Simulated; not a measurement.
# Simulated STM of V(110)-(2x2)-F, top site, part 3 of 3

Wanted: filled- and empty-state images of V(110)-(2x2)-F, top site.

Plane-wave DFT, PBE, built-in PAW (the session's first sound run).

So far. Step 2 (Relaxation): The work function of the upper face is 5.37 eV.

### 3. Band densities for the images (continued)

Level of this step: plane-wave DFT, PBE, built-in PAW; Tersoff-Hamann images.

Band density in the ca plane at fractional y = 0.250, with atoms of V and F within 0.2 Å of it.

Ten steps, logarithmic in the rise over the least value, from '0' (0.0 Å⁻³) to '9' (1.7 Å⁻³), each cell a mean:
```
44443334544444443444432100000000000000000000
34333356754433344566642100000000000000000000
33333469975433345799752100000000000000000000
33333479985433345799852100000000000000000000
33333468864433344688742100000000000000000000
44433345654444444455542100000000000000000000
44443334444444433344432100000000000000000000
44443344544444433345542100000000000000000000
34333356754444333347762012100000000000000000
33333469975433333358973144200000000000000000
33333479975433333358983145200000000000000000
33333458864433333357862033100000000000000000
44433345554444433346652100000000000000000000
44443334444444433344442100000000000000000000
```
Columns run along c (16.0 Å, from fractional 0.31 to 0.94 of the cell), rows up along a (5.2 Å). Atoms in or near the plane, at fractional coordinates: V at (0.42, 0.25), V at (0.42, 0.75), V at (0.59, 0.25), V at (0.57, 0.75), F at (0.66, 0.25).

By hand: a state at energy E under a flat barrier decays with κ = 0.512 √(barrier in eV) Å⁻¹. For the window at +0.05 V the mean barrier is 5.37 − (+0.03) = 5.35 eV, so κ = 1.18 Å⁻¹ for states at the zone centre; the fit gives 1.29 Å⁻¹. It is larger, as for states with momentum along the surface, which decay faster.

Over the biases and setpoints the corrugation runs from 0.037 to 0.35 Å.

### 4. The same run with other settings

A run with a changed input: it repeats the earlier run that gave the images with kpoints.mp_grid.grid from [12, 12, 1] to [3, 3, 1]; its output block differs too.

File input.yaml:

```yaml
crystal:
  lattice:
    - [5.2307934389, 0.0, 0.0]
    - [1.743597813, 4.9316393488, 0.0]
    - [0.0, 0.0, 25.5479756333]
  atoms:
    - { symbol: V, position: [0.0, 0.0, 0.3327073785] }
    - { symbol: V, position: [0.0, 0.5, 0.3327073785] }
    - { symbol: V, position: [0.5, 0.0, 0.3327073785] }
    - { symbol: V, position: [0.5, 0.5, 0.3327073785] }
    - { symbol: V, position: [0.25, 0.25, 0.416293746] }
    - { symbol: V, position: [0.25, 0.75, 0.416293746] }
    - { symbol: V, position: [0.75, 0.25, 0.416293746] }
    - { symbol: V, position: [0.75, 0.75, 0.416293746] }
    - { symbol: V, position: [0.002393387, 0.002393387, 0.497977278] }
    - { symbol: V, position: [-0.0045031431, 0.5045031431, 0.4988419313] }
    - { symbol: V, position: [0.5045031431, -0.0045031431, 0.4988419313] }
    - { symbol: V, position: [0.497606613, 0.497606613, 0.497977278] }
    - { symbol: V, position: [0.25, 0.25, 0.5888357044] }
    - { symbol: V, position: [0.25, 0.75, 0.573136908] }
    - { symbol: V, position: [0.75, 0.25, 0.573136908] }
    - { symbol: V, position: [0.75, 0.75, 0.5728886548] }
    - { symbol: F, position: [0.25, 0.25, 0.6582551248] }
kpoints:
  mp_grid: { grid: [3, 3, 1] }
hamiltonian:
  xc: pbe
scf:
  occupations: { method: fermi_dirac, width: 0.05 }
  convergence: { dr2_threshold: 1.0e-09 }
  n_extra_bands: 33
efield:
  axis: 3
  dipole_correction: true
  ramp_position: 0.97
  ramp_width: 0.06
output:
  band_densities: [{ e_range: [-0.4, 0] }, { e_range: [0, 0.4] }]
  write_potential: true
  write_density: true
  volumetric_format: npy
basis:
  ecutwfc: "600 eV"
```

Started as:

```sh
dft run input.yaml --threads 4 --pin off --max-ram 6144MiB --backend cpu --events-out ev --progress --plain --runs-dir out
```

Numbers of over 12 decimals in the logs are rounded to 6 here.

The log of the run:

```text
[...]
Crystal: 17 atoms, lattice volume = 659.045 Å³
Basis set: ecut = 600 eV, 21923 PW (Γ)
Bands: 141, of which v1, the nominal top of the filled ones, is band 108 counted from 1 (107 counted from 0)
Symmetry: 4 space group operations
[...]
k-points: 4 of 9
[...]
SCF iter   1: F=—  HF=-47400.508886 eV  |F-HF|=—  |Δ(HF+E_count)|=         —  Δρ=1.60e-2  dr2=2.08e1  ethr=1.77e-3  p=-0.067 e·Å  D=-1.85e-2 V/Å  ΔV_dip=0.47 eV  dr2_dipole=7.28e0  V_vac-E_F(+/−)=5.37/4.90 eV  ⟨swp⟩=9.2  Hψ=2619  notcnv=0  defer=6
[...]
SCF iter  13: F=-47400.265808 eV  HF=-47400.265808 eV  |F-HF|=2.55e-10  |Δ(HF+E_count)|=  3.06e-10  Δρ=1.25e-7  dr2=1.76e-10  ethr=1.00e-12  p=-0.082 e·Å  D=-2.25e-2 V/Å  ΔV_dip=0.57 eV  dr2_dipole=7.34e-12  V_vac-E_F(+/−)=5.39/4.81 eV  ⟨swp⟩=14.0  Hψ=2002  notcnv=0
SCF 1 converged in 13 iterations: F = -47400.265808 eV  dr2 = 1.76e-10
[...]
SCF converged after 13 iterations
Free energy (F): -47400.265808 eV
[...]
Internal energy: -47399.991373 eV  (E = F + TS)
E sigma→0 (E₀):  -47400.128590 eV
Entropy (-TS):   -0.274435 eV (-16.143 meV/atom)
Fermi energy:    2.292480 eV
Dipole field:    D = -0.022487 V/Å  (p = -0.081901 e·Å, saw-weighted, corrected)
Work function:   Φ+ = 5.3851 eV   Φ− = 4.8106 eV
[...]
--- Band table (eV) ---
  k-point 0: bands = [... 104 lower, 2.3546, 2.5508, 2.5650, 2.6877, 2.7608, 2.8961, 3.3422, 3.3599, ... 29 higher]
  k-point 1: bands = [... 104 lower, 2.0756, 2.1266, 2.1974, 2.2666, 2.3004, 2.3596, 2.3742, 2.5018, ... 29 higher]
  k-point 2: bands = [... 104 lower, 2.2291, 2.3021, 2.3485, 2.3805, 2.4563, 2.5058, 2.5714, 2.6416, ... 29 higher]
  k-point 3: bands = [... 104 lower, 1.9251, 1.9488, 2.0577, 2.1720, 2.2184, 2.2357, 2.3339, 2.4229, ... 29 higher]
--- Band densities, each state counted as filled ---
  window                                       electrons  max residual (eV)  cut levels
  e_range: [-0.4, 0]                           12.666667             3.1e-6           0
  e_range: [0, 0.4]                             9.111111             1.3e-5           0
```

Run time: 19 s. Hardware: 4 threads of Intel Xeon 6975P-C (Granite Rapids), shared host; peak memory 2.9 GiB; 65 s of CPU time.

```csv
quantity,this run,earlier run,difference
"work function, upper face (eV)",5.385,5.375,0.010
"work function, lower face (eV)",4.811,4.823,-0.012
dipole along the normal (e·Å),-0.08190,-0.07867,-0.0032
decay constant at -0.4 V (Å⁻¹),1.268,1.283,-0.015
"corrugation at -0.4 V, setpoint from 3.5 Å (Å)",0.1483,0.1109,0.037
decay constant at +0.4 V (Å⁻¹),1.277,1.247,0.030
"corrugation at +0.4 V, setpoint from 3.5 Å (Å)",0.3100,0.1622,0.15
```

What moves beyond 0.01 in its unit (for the dipole 0.5 % and 5e-5 e·Å, for corrugations under 0.1 Å a tenth of their size): corrugation at +0.4 V, setpoint from 3.5 Å (+0.148 Å), dipole along the normal (-0.00323 e·Å), corrugation at -0.4 V, setpoint from 3.5 Å (+0.0374 Å), decay constant at +0.4 V (+0.0301 Å⁻¹) and decay constant at -0.4 V (-0.0146 Å⁻¹), among others.

The change shows in the results, which are not taken further.

### 5. Varying the input: efield.amplitude = 0.1

Another changed input: it repeats the earlier run that gave the images with efield.amplitude to 0.1; its output block differs too.

input.yaml, as its differences from that of step 4:

```diff
@@ -24,3 +24,3 @@
 kpoints:
-  mp_grid: { grid: [3, 3, 1] }
+  mp_grid: { grid: [12, 12, 1] }
 hamiltonian:
@@ -36,2 +36,3 @@
   ramp_width: 0.06
+  amplitude: 0.1
 output:
```

The log of the run:

```text
[...]
Crystal: 17 atoms, lattice volume = 659.045 Å³
Basis set: ecut = 600 eV, 21923 PW (Γ)
Bands: 141, of which v1, the nominal top of the filled ones, is band 108 counted from 1 (107 counted from 0)
Symmetry: 4 space group operations
[...]
k-points: 43 of 144
[...]
SCF iter   1: F=—  HF=-47419.193100 eV  |F-HF|=—  |Δ(HF+E_count)|=         —  Δρ=8.16e-2  dr2=3.46e2  ethr=3.10e-3  p=0.145 e·Å  D=3.97e-2 V/Å  ΔV_dip=-1.01 eV  dr2_dipole=1.37e1  V_vac-E_F(+/−)=9.76/8.44 eV  ⟨swp⟩=9.5  Hψ=30731  notcnv=0  defer=5
[...]
SCF iter  20: F=-47400.436983 eV  HF=-47400.436983 eV  |F-HF|=1.53e-10  |Δ(HF+E_count)|=  5.38e-10  Δρ=3.61e-8  dr2=2.67e-11  ethr=1.00e-12  p=0.067 e·Å  D=1.84e-2 V/Å  ΔV_dip=-0.47 eV  dr2_dipole=4.28e-12  V_vac-E_F(+/−)=6.13/4.26 eV  ⟨swp⟩=1.3  Hψ=12066  notcnv=0
SCF 1 converged in 20 iterations: F = -47400.436983 eV  dr2 = 2.67e-11
[...]
SCF converged after 20 iterations
an eigenvalue changed by more than its tolerance at an iteration that met the thresholds in force, so the SCF went on 2 times: the last check was not made
[...]
Free energy (F): -47400.436983 eV
[...]
Internal energy: -47400.213923 eV  (E = F + TS)
E sigma→0 (E₀):  -47400.325453 eV
Entropy (-TS):   -0.223061 eV (-13.121 meV/atom)
Fermi energy:    2.218164 eV
Dipole field:    D = 0.018422 V/Å  (p = 0.067094 e·Å, saw-weighted, corrected)
Work function:   not extracted (applied field tilts the vacuum); planar V_es + V_field profile in the machine report
[...]
--- Band table (eV; the first three rows and the last of 43) ---
  k-point 0: bands = [... 104 lower, 2.2686, 2.4636, 2.4810, 2.6018, 2.6792, 2.8217, 3.2536, 3.2729, ... 29 higher]
  k-point 1: bands = [... 104 lower, 2.2337, 2.4141, 2.4862, 2.5977, 2.6277, 2.8315, 3.1191, 3.1891, ... 29 higher]
  k-point 2: bands = [... 104 lower, 2.1719, 2.2936, 2.4380, 2.4627, 2.6585, 2.8002, 2.8473, 2.9356, ... 29 higher]
  k-point 42: bands = [... 104 lower, 2.1896, 2.3236, 2.3394, 2.4371, 2.4412, 2.4482, 2.4891, 2.4957, ... 29 higher]
--- Band densities, each state counted as filled ---
  window                                       electrons  max residual (eV)  cut levels
  e_range: [-0.4, 0]                           12.805556             2.5e-6           0
  e_range: [0, 0.4]                             8.736111             1.1e-5           0
```

Elapsed: 4.7 min, on 4 threads; peak memory 5.4 GiB; 19 min of CPU time.

Numbers from this step:

```yaml
energy_at_zero_smearing: -47400.3255 eV
dipole_along_the_normal: 0.06709 e·Å
decay_constant_at_minus_0p4_v: 1.332 Å⁻¹
decay_constant_at_plus_0p4_v: 1.297 Å⁻¹
```

Tip height over the top atom over a1 and a2. Constant current at the density 1.674e-07 e/Å^3, sample bias -0.4 V.

Ten even steps from '0' (3.45 Å) to '9' (3.56 Å):
```
21000123455566667766542
32100012345566778877654
43210012345667888888765
54211011245677899999876
64321111235678899999876
65421111235678999999887
65432111234678999999887
65432101124567899999876
65432100113457889988876
65432100012346778887766
55543210001234567777666
55554321000123456666655
56665532100012344555555
56677654210001123334445
45778876421000112222334
45688987642100011111223
24678998753210001111112
13468999865321111110001
01356888875432222111000
00235678776543333221100
00023466766554444432210
00001345566555555544321
10000124455556666665432
```
Columns: a1 from 0 to 0.978; rows upwards: a2 from 0 to 0.978.

Tip height over the top atom over a1 and a2. Constant current at the density 2.432e-07 e/Å^3, sample bias +0.4 V.

Ten even steps from '_' (3.45 Å) to '@' (3.62 Å):
```
::::::::::--------::::..............::::::::::
::::::............................::::::::::::
::::............................::::::::--::::
::......______________..........::::::::::::::
::....______________........::::::::::::::::::
....________________......::::::::::::::::::..
....______________......::::::::::::::::::....
..________________....::::::::::::::::........
....____________......::::::--::::::::........
....................::::::::::::::::..........
....::::::::::::::::::::::::::::::............
::::--========----::::::::::::::..............
::--==++++**++++==----::::::..........__....::
--==++**######**++==--::::........______....::
--++**##%%%%%%%%##++==--::....__________....--
==++##%%@@@@@@%%%%**++--::..____________....--
==++##%%@@@@@@@@%%##++==::..____________....--
--++**%%@@@@@@@@%%##**==::..____________....--
--==**##%%@@@@@@%%##++==::..____________....::
--==++**##%%%%%%##**++==::..__________......::
::--==++****####**++==--::..________......::::
::::--====++++++++==--::......__........::::::
::::::------====----::::............::::::::::
```
Columns: a1 from 0 to 0.978; rows upwards: a2 from 0 to 0.978.

```csv
quantity,this run,earlier run,difference
dipole along the normal (e·Å),0.06709,-0.07867,0.15
decay constant at -0.4 V (Å⁻¹),1.332,1.283,0.049
"corrugation at -0.4 V, setpoint from 3.5 Å (Å)",0.1093,0.1109,-0.0015
decay constant at +0.4 V (Å⁻¹),1.297,1.247,0.051
"corrugation at +0.4 V, setpoint from 3.5 Å (Å)",0.1691,0.1622,0.0070
```

The applied field differs between the two, so the dipoles differ in any case.

Besides the dipole, what moves beyond 0.01 in its unit (for the dipole 0.5 % and 5e-5 e·Å, for corrugations under 0.1 Å a tenth of their size): decay constant at +0.4 V (+0.0506 Å⁻¹) and decay constant at -0.4 V (+0.0488 Å⁻¹).

### 6. Summary of results

```json
{"work function": "5.37 eV", "filled states, sample bias -0.05 V, setpoint the mean density at 3.5 Å": "corrugation 0.35 Å, highest over F", "filled states, sample bias -0.4 V, setpoint the mean density at 3.5 Å": "corrugation 0.11 Å, highest over V", "filled states, sample bias -1.2 V, setpoint the mean density at 3.5 Å": "corrugation 0.15 Å, highest over V", "empty states, sample bias +0.05 V, setpoint the mean density at 3.5 Å": "corrugation 0.16 Å, highest over F", "empty states, sample bias +0.4 V, setpoint the mean density at 3.5 Å": "corrugation 0.16 Å, highest over F", "empty states, sample bias +1.2 V, setpoint the mean density at 3.5 Å": "corrugation 0.037 Å, highest over F"}
```

In words: The bright spots lie over F or, by bias and height, over V in the filled states and over F in the empty states, with corrugations from 0.037 to 0.35 Å. Between 3 and 5 Å the density falls as exp(−2κz) with κ from 1.15 to 1.31 Å⁻¹, so the current drops by a factor of 10.0 to 14 per ångström. Windows of 0.1 eV or less hold few states of the mesh, so their images are sensitive to sampling. The Tersoff-Hamann model takes an s-wave tip and leaves out forces between tip and sample. The in-plane cell was held at the value typed in, not relaxed. The main runs have no spin polarisation; a magnetic state could lie lower and would change these results.

[Logs are printed without paths, hosts, clocks, repeated set-up lines and the standing remarks that a program may print on its own settings, such as how far it seeks lower states.]

[Hosts, paths, dates, database ids (printed as entryN), source tags and the programs' standing remarks are cut or masked in the printed files.]
